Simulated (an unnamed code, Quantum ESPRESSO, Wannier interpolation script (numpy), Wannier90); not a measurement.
**free-standing square Re monolayer, spacing 2.904 A: intrinsic Hall effects**

Wanted: a Wannier model of free-standing square Re monolayer, spacing 2.904 A with spin–orbit coupling, checked against the run, and its Hall response.

Program: the unnamed code. Level of theory: PBE, plane waves, spinors with spin–orbit coupling; Wannier interpolation. Results are calculated unless marked as measured.

Most raw output is cut from this account.

### Step 1. The structure

The cell holds 1 atom: 1 Re. Its edges and angles: a = 2.904 Å, b = 2.904 Å, c = 14.000 Å, α = 90.0°, β = 90.0°, γ = 90.0°. model lattice. Vacuum lies along c.

 

### Step 2. The state with spin–orbit coupling

Anomalous and spin Hall currents need spin–orbit coupling here, so the states are spinors from the start. The run fixes the density and the energy scale for the windows of the Wannier step. With the coupling on, the direction of the moments lowers the symmetry and decides which components may be finite. A path through the zone is solved too, as a test for the model.

Starting order: parallel moments, majority spin along (0.00, 0.00, 1.00).

File input.yaml:

```yaml
crystal:
  lattice:
    - [2.904, 0.0, 0.0]
    - [0.0, 2.904, 0.0]
    - [0.0, 0.0, 14.0]
  atoms:
    - { symbol: Re, position: [0.0, 0.0, 0.5], spin: 1.0, spin_axis: [0.0, 0.0, 1.0] }
kpoints:
  mp_grid: { grid: [7, 7, 1] }
  band_path:
    path: [[0.0, 0.0, 0.0], [0.0, 0.5, 0.0], [0.5, 0.5, 0.0], [0.0, 0.0, 0.0]]
    npoints: 15
scf:
  occupations: { method: gaussian, width: 0.05 }
  n_extra_bands: 13
  max_iter: 120
hamiltonian:
  xc: pbe
  pseudopotentials: { kind: nc_fr }
magnetization:
  noncollinear: true
  spin_orbit: true
basis:
  ecutwfc: 780.0
output:
  write_bands: true
  eigenvalues: true
checkpoint:
  write: ck
```

On the command line:

```sh
> dft run input.yaml --threads 2 --pin off --max-ram 6144MiB --backend cpu --events-out ev --progress --plain --runs-dir out
```

The job ended after 40 s (2 threads of Arm Neoverse V2, shared host; peak memory 0.78 GiB; 77 s of CPU time).

Read from the output:

* Fermi energy: -1.261 eV
* magnetization: 1.439 μB

Spin moment about the atom, smooth weight 0.5 Å wide by atom:

```csv
atom,x (μB),y (μB),z (μB),size
Re1,0.000,0.000,0.879,0.879
```

The run ends ferromagnetic, in the typed pattern.

The cutoff lies under the one recommended for these potentials, to save time; total energies need not be converged at it.

### Step 3. Wannier functions

Hall sums need up to millions of k-points, far too many to solve directly. Wannier functions carry the Hamiltonian from a coarse mesh to any point. States in the frozen window are kept exactly on the mesh, and the wide outer window gives the s and p orbitals states to project on.

Trial orbitals: Re 6s, Re 6p and Re 5d (18 spinor functions). The windows are counted from the Fermi energy of the run before: outer to 38.0 eV above it, frozen to 3.0 eV.

input.yaml, the sections that differ from step 2:

```yaml
kpoints:
  mp_grid: { grid: [7, 7, 1] }
checkpoint:
  read: ck
  post_process_only: true
output:
  wannier:
    kmesh: [5, 5, 1]
    projections:
      - { species: Re, l: s, shell: 6 }
      - { species: Re, l: p, shell: 6 }
      - { species: Re, l: d, shell: 5 }
    seedname: w
    disentanglement:
      window: [-7.04, 36.74]
      frozen_window: [-7.04, 1.74]
      conv_tol: 1.0e-07
      mix: 1.0
    minimise: true
    conv_tol: 1.0e-05
    max_iter: 1500
    write_tb: true
    ahc: { kmesh: [15, 15, 1], sigma_tolerance_s_per_cm: 10.0 }
# crystal, scf, hamiltonian, magnetization, basis: as in step 2
```

Wall time 3.8 min (2 threads); peak memory 1.8 GiB; 7.5 min of CPU time.

Numbers from this step:

- gauge-invariant spread: 18.32 Å²
- total spread: 22.77 Å²
- line searches of the spread: 46
- subspace iterations: 94
- mean miss of frozen states between mesh points: 0.02026 eV

w.ahc.toml

```text
mesh = [15, 15, 1]
sigma_tolerance_s_per_cm = 10.0
# the errors of sigma are of its sum over the zone: they say nothing of the Wannier model that is summed
dis_n_iter = 94
dis_converged = true
minimise_n_iter = 46
minimise_converged = true
minimise_end = "settled"
b_vectors_match_mmn = true
fermi_source = "both-meshes"

[[fermi]]
fermi_ev = -1.2836
sigma_source = "wannier-interpolation"
sigma_s_per_cm = [0.0023, -0.0001, -873.3559]

[fermi.scan]
fermi_ev = -1.2836
bz_sum = "stratified"
sigma_s_per_cm = [0.0023, -0.0001, -873.3559]
sigma_error_s_per_cm = [0.0023, 0.0006, 9.9306]
stratified_sigma_s_per_cm = [0.0023, -0.0001, -873.3559]
stratified_standard_error_s_per_cm = [0.0023, 0.0006, 9.9306]
near_crossing_error_s_per_cm = 2.5110
filled_states_min_max = [5, 8]
cells_refined = 1

[fermi.scan.terms_ang2]
omega_bar = [0.0000, 0.0000, 0.0024]
d_a = [-0.0000, 0.0000, 0.0337]
d_d = [0.0000, 0.0000, 4.2000]
```

The run warns that some states missed the solver's threshold; the test on the path below shows whether that reached the model.

### Step 4. Sums over the zone

Now the model is summed over the zone. Several meshes show the convergence; the finer ones use the symmetry of the state to skip equivalent points.

A script picks the subspace from the projections, lowers the spread by a short descent, and takes spin and orbital operators from the orthonormalised projections. Pairs of states closer than 0.02 eV are damped in the spin and orbital sums (the key broadening serves the optics alone). Meshes are rounded to multiples of the Wannier mesh, and the results are averaged over the point group, which imposes its zeros and equalities. The tops of the windows are set anew from the energies on the Wannier mesh. The key l_leaves_out drops the listed p shells from the orbital operator. The cell holds 14.0 Å along the normal, vacuum included. Logs give S/cm of that cell; tables and results give the sheet's conductance, and components with a current or field along the normal have no meaning. The axis is that of the majority spin, which the programs print as a positive magnetization.

File berry.in:

```
seed = w
model = projections
fermi_energy = -1.26056
temperature = 300
threads = 2
electrons = 7
moments = -0.000 0.000 0.879
meshes = 55 55 1  120 120 1  180 180 1
reduce_mesh = true
outer_window = -7.04 36.71
frozen_window = -7.04 1.74
subspace_iterations = 15
spread_steps = 150
start = atomic
l_leaves_out = 2  # p shells of the metals
broadening = 0.1
plane = -0.5 -0.5 -0.0  1 0 0  0 1 0
plane_points = 61
node_window = 0.2
node_mesh = 14
tight_binding_limit = true
bands_file = bands.tsv
path = 0 0 0  0 0.5 0  0.5 0.5 0  0 0 0
check_window = 1.5
```

On the command line:

```sh
> python berry.py berry.in
```

It took 8 s on 2 threads; peak memory 0.27 GiB.

Counting electrons on the dense mesh moves the Fermi energy by -132 meV from the typed one; the mesh and smearing of the self-consistent run and the miss of the model all enter. All sums of the script use the moved value.

The model follows the run's bands within 1.5 eV of the Fermi energy to 21 meV r.m.s. and 116 meV at worst, inside the 50 and 400 meV that were set as limits.

Wannier model against the run's bands. The electronic bands at the labelled points (eV, zero at the Fermi level of the self-consistent run; # counts the bands kept):

| point | #4 | #5 | #6 | #7 | #8 | #9 | #10 | #11 |
| --- | --- | --- | --- | --- | --- | --- | --- | --- |
| Γ | -2.83 | -1.91 | -0.50 | 0.70 | 0.83 | 0.86 | 1.39 | 1.46 |
| 0.53 of the way | -1.61 | -1.47 | -1.41 | -0.62 | 0.20 | 0.75 | 0.92 | 1.36 |
| X | -1.72 | -0.96 | -0.01 | 0.36 | 0.65 | 0.91 | 1.10 | 1.31 |
| 0.47 of the way | -1.37 | -1.35 | -0.93 | -0.66 | -0.42 | 0.50 | 1.23 | 3.42 |
| M | -1.41 | -1.08 | -0.63 | -0.18 | 1.65 | 3.43 | 4.02 | 4.54 |
| 0.53 of the way | -1.35 | -1.25 | -1.14 | -0.47 | -0.42 | 0.07 | 0.51 | 0.51 |
| Γ | -2.83 | -1.91 | -0.50 | 0.70 | 0.83 | 0.86 | 1.39 | 1.46 |

The same for DFT:

```
point     #4     #5     #6     #7    #8    #9   #10   #11
    Γ  -2.83  -1.91  -0.50   0.70  0.83  0.86  1.39  1.46
    X  -1.68  -0.95  -0.01   0.36  0.65  0.92  1.13  1.31
    M  -1.41  -1.07  -0.61  -0.18  1.65  3.40  3.95  4.39
    Γ  -2.83  -1.91  -0.50   0.70  0.83  0.86  1.39  1.46
```

On the meshes from coarse to fine the Hall conductance at 300 K reads -2.507, -2.496 and -2.497 e²/h. The last step changes it by under 1 %, so at the Fermi energy the sum has settled for this model.

On the meshes from coarse to fine the spin Hall component z:xy at 300 K reads 0.765, 0.763 and 0.764 (hbar/e) e²/h. The last step changes it by under 1 %, so at the Fermi energy the sum has settled for this model.

T = 300 K, mesh [180, 180, 1]. The anomalous Hall conductivity, xy by shift of the Fermi energy, zero at the neutral filling:

| shift of the Fermi energy (eV) | anomalous Hall conductivity, xy (e²/h) |
| --- | --- |
| -1.50 | 0.051 |
| -1.35 | 0.633 |
| -1.20 | 2.15 |
| -1.05 | -0.15 |
| -0.95 | -1.60 |
| -0.80 | -1.42 |
| -0.65 | -0.796 |
| -0.50 | -0.709 |
| -0.35 | 0.035 |
| -0.20 | -0.408 |
| -0.05 | -2.06 |
| 0.00 | -2.50 |
| 0.05 | -2.80 |
| 0.20 | -3.10 |
| 0.35 | -2.61 |
| 0.50 | -1.27 |
| 0.65 | -0.953 |
| 0.80 | -4.04 |
| 0.95 | -1.60 |
| 1.05 | -0.705 |
| 1.20 | -0.282 |
| 1.35 | -0.721 |
| 1.50 | 0.579 |

T = 300 K, mesh [180, 180, 1]. Table of anomalous Nernst conductivity, xy by shift of the Fermi energy, zero at the neutral filling:

shift of the Fermi energy (eV), anomalous Nernst conductivity, xy (nA/K) and a bar from the least value:
```
    -1.50       0.56 ###############
    -1.40      -1.42 #########
    -1.30      -3.30 ###
    -1.20       0.12 #############
    -1.10       5.68 ##############################
    -1.00       4.37 ##########################
    -0.90      -1.20 #########
    -0.80       1.00 ################
    -0.65      -2.17 ######
    -0.55       0.77 ###############
    -0.45      -0.71 ###########
    -0.35      -1.39 #########
    -0.25       1.22 #################
    -0.15       2.84 #####################
    -0.05       3.06 ######################
     0.00       2.06 ###################
     0.05       1.57 ##################
     0.15       0.10 #############
     0.25      -0.64 ###########
     0.35      -1.81 ########
     0.45      -2.71 #####
     0.55      -1.09 ##########
     0.65       2.10 ###################
     0.80      -1.02 ##########
     0.90      -4.33 
     1.00      -2.61 #####
     1.10      -1.24 #########
     1.20       0.33 ##############
     1.30       0.95 ################
     1.40      -1.15 ##########
     1.50      -4.07 #
```

Bands and moments of 0 K. The anomalous Nernst conductivity, xy by T:

| T (K) | anomalous Nernst conductivity, xy (nA/K) |
| --- | --- |
| 50 | 0.3 |
| 100 | 0.574 |
| 150 | 0.874 |
| 200 | 1.23 |
| 300 | 2.06 |
| 400 | 2.87 |
| 500 | 3.56 |

T = 300 K, mesh [180, 180, 1]. The spin Hall conductivity, z:xy by shift of the Fermi energy, zero at the neutral filling:

```
shift of the Fermi energy (eV)  spin Hall conductivity, z:xy ((hbar/e) e²/h)
                         -1.50                                         -1.77
                         -1.40                                         -1.79
                         -1.35                                         -1.88
                         -1.25                                         -2.38
                         -1.20                                         -2.44
                         -1.10                                         -1.53
                         -1.00                                        -0.402
                         -0.95                                        -0.194
                         -0.85                                         0.048
                         -0.75                                         0.449
                         -0.70                                         0.367
                         -0.60                                         0.225
                         -0.55                                         0.313
                         -0.45                                         0.565
                         -0.35                                          0.82
                         -0.30                                         0.803
                         -0.20                                          0.74
                         -0.10                                         0.687
                         -0.05                                         0.691
                          0.00                                         0.764
                          0.05                                          0.89
                          0.10                                          1.06
                          0.20                                          1.45
                          0.30                                          1.96
                          0.35                                          2.01
                          0.45                                          1.82
                          0.55                                          1.57
                          0.60                                          1.42
                          0.70                                         0.824
                          0.75                                         0.104
                          0.85                                        -0.202
                          0.95                                          0.14
                          1.00                                         0.257
                          1.10                                         0.323
                          1.20                                         0.344
                          1.25                                         0.309
                          1.35                                         0.109
                          1.40                                          0.03
                          1.50                                         0.538
```

The orbital current is built from atom-centred L of d and f shells and p of p-block atoms; its size, and at times its sign, hang on that choice and on the model.

T = 300 K, mesh [180, 180, 1]. The orbital Hall conductivity, z:xy by shift of the Fermi energy, zero at the neutral filling:

shift of the Fermi energy (eV), orbital Hall conductivity, z:xy ((hbar/e) e²/h) and a bar from the least value:
```
    -1.50       2.79 #####################
    -1.35       2.76 #####################
    -1.20       3.28 ##########################
    -1.05       3.23 ##########################
    -0.95       2.92 #######################
    -0.80       2.62 ####################
    -0.65       2.63 ####################
    -0.50       3.00 #######################
    -0.35       3.59 #############################
    -0.20       3.71 ##############################
    -0.05       3.61 #############################
     0.00       3.62 #############################
     0.05       3.62 #############################
     0.20       3.46 ############################
     0.35       3.08 ########################
     0.50       3.01 ########################
     0.65       2.94 #######################
     0.80       1.21 #######
     0.95       0.99 #####
     1.05       0.51 
     1.20       0.49 
     1.35       1.24 #######
     1.50       1.26 #######
```

Sign(Ω) log10(1 + |Ω|/Å²), Ω along z of the filled states over k along [1.0, 0.0, 0.0] and k along [0.0, 1.0, 0.0].

Ten even steps from '0' (-0.24) to '9' (1.53), each cell a mean:
```
111121522100043340001225121111
111125522100053350001225521111
111126622110047740011226621111
222359733321134431123337953222
356789655422111111224556987653
222234665422111111224556432222
111234543433333333334345432111
000123333455555555554333321000
000012222467766667764222210000
221122112467654456764211121122
345752112356543345653211257543
345752112356543345653211257543
221122112467654456764211121122
000012222467766667764222210000
000123333455555555554333321000
111234543433333333334345432111
222234555422111111224555432222
356789655422111111224556987653
222359733322234432223337953222
111126622110046740011226621111
111125522100053350001225521111
111121522100043340001225121111
```
Columns: k along [1.0, 0.0, 0.0] from -0.5 to 0.5; rows upwards: k along [0.0, 1.0, 0.0] from -0.5 to 0.5.

### Step 5. A second gauge

The Hall conductivity doesn't hang on the choice of functions if both span the same states, so a second set is a check.

File berry.in:

```
seed = w
model = tb_file
fermi_energy = -1.26056
temperature = 300
threads = 2
electrons = 7
moments = -0.000 0.000 0.879
meshes = 55 55 1  120 120 1
all_quantities = false
reduce_mesh = true
bands_file = bands.tsv
path = 0 0 0  0 0.5 0  0.5 0.5 0  0 0 0
check_window = 1.5
```

On the command line:

```sh
> python berry.py berry.in
```

Wall time 1.2 s (2 threads); peak memory 0.08 GiB.

This step gave:

* miss along the path near the Fermi energy, r.m.s.: 0.01947 eV
* total spread: 22.77 Å²

On the same mesh the Hall value goes from -2.50 to -2.54 e²/h, a change of 2.0 %, so on this mesh it hardly hangs on this choice. The Nernst value goes from 2.1 to 2.1 nA/K.

### Step 6. A changed input

One choice of the model is changed to see whether the results hang on it: a long subspace iteration.

File berry.in:

```
seed = w
model = projections
fermi_energy = -1.26056
temperature = 300
threads = 2
electrons = 7
moments = -0.000 0.000 0.879
meshes = 55 55 1  120 120 1
reduce_mesh = true
outer_window = -7.04 36.71
frozen_window = -7.04 1.74
spread_steps = 150
start = atomic
l_leaves_out = 2  # p shells of the metals
broadening = 0.1
subspace_iterations = 120
bands_file = bands.tsv
path = 0 0 0  0 0.5 0  0.5 0.5 0  0 0 0
check_window = 1.5
```

On the command line:

```sh
> python berry.py berry.in
```

The job ended after 17 s (2 threads; peak memory 0.27 GiB; 18 s of CPU time).

This step gave:

```yaml
gauge_invariant_spread: 17.89 Å²
miss_along_the_path_near_the_fermi_energy_r_m_s: 0.02424 eV
miss_along_the_path_near_the_fermi_energy_largest: 0.1406 eV
total_spread: 22.32 Å²
```

On the same mesh the Hall value goes from -2.50 to -2.48 e²/h, a change of 0.73 %, so on this mesh it hardly hangs on this choice. The Nernst value goes from 2.1 to 2.3 nA/K.

### Step 7. Another try

One choice of the model is changed to see whether the results hang on it: a narrow outer window.

berry.in, as its differences from that of step 6:

```diff
@@ -9,4 +9,4 @@
 reduce_mesh = true
-outer_window = -7.04 36.71
 frozen_window = -7.04 1.74
+subspace_iterations = 15
 spread_steps = 150
@@ -15,3 +15,3 @@
 broadening = 0.1
-subspace_iterations = 120
+outer_window = -7.04 9.12
 bands_file = bands.tsv
```

On the command line:

```sh
> python berry.py berry.in
```

Elapsed: 4.8 s, on 2 threads; peak memory 0.27 GiB; 6.5 s of CPU time.

This step gave:

| Item | Value |
| --- | --- |
| gauge-invariant spread | 32.57 Å² |
| miss along the path near the Fermi energy, r.m.s. | 0.06290 eV |
| miss along the path near the Fermi energy, largest | 0.3110 eV |
| total spread | 63.44 Å² |

The miss along the path goes from 21 to 63 meV r.m.s. That is beyond the limits, so its sums don't count.

### Step 8. By hand

The log gives -691.0 S/cm for a cell 14.00 Å high. A sheet's conductance is that value times the height: -691.0 S/cm × 14.00×10⁻⁸ cm = -9.673×10⁻⁵ S. One quantum is e²/h = 3.874×10⁻⁵ S, so the sheet carries -2.497 e²/h, whatever the vacuum.

### Step 9. Outcome

```
state                                                     : ferromagnetic
anomalous Hall conductivity at 300 K, σ_xy                : -2.497 e²/h
anomalous Nernst conductivity at 300 K, α_xy              : 2.06 nA/K
spin Hall conductivity z:xy (spin:current,field) at 300 K : 0.764 (hbar/e) e²/h
Wannier functions                                         : 18, miss along the path 21 meV r.m.s. near the Fermi energy
```

**Reading.** At 300 K the intrinsic Hall conductivity of the sheet is -2.50 e²/h. The spin Hall conductivity z:xy is 0.764 (hbar/e) e²/h. Within ±1.0 eV this spin Hall component is largest in size, about 2.0, with the Fermi energy shifted by 0.35 eV, and it changes sign in that range; away from zero shift the mesh wasn't checked. Two sets of Wannier functions give Hall values 1.9 % apart on the same mesh. A shift of the Fermi energy by ±0.1 eV moves the largest component between -3.05 and -1.41 e²/h, so doping, disorder or another functional can change it much. Leaving out the off-diagonal position elements (the tight-binding limit) moves the Hall vector by 1.8 %. The curvature on the map reaches about 102 Å². In the results only the spin Hall component with the spin along the moments is given; where spin–orbit splittings are small, it also hangs on the damping of close pairs (0.02 eV here). Only the intrinsic part is computed; wherever there are carriers, scattering adds side-jump and skew parts of either sign. The typed magnetic state was kept; it was not shown to be the lowest, and a real sample may order otherwise. The atoms were not relaxed.

[Logs and program files are shortened in this print: banners, set-up blocks, solver, clock and traceback lines can be left out without a mark of their own.]

[Logs are printed without paths, hosts, clocks, repeated set-up lines and the standing remarks that a program may print on its own settings, such as how far it seeks lower states.]

[Hosts, paths, dates, database ids (printed as entryN), source tags and the programs' standing remarks are cut or masked in the printed files.]

[Where a cell is said to come from a database of computed structures, the database is the Materials Project.]

[Lattice constants of own cells that a recipe calls measured were typed without a cited source.]

[This study's Quantum ESPRESSO runs used version 7.5.]
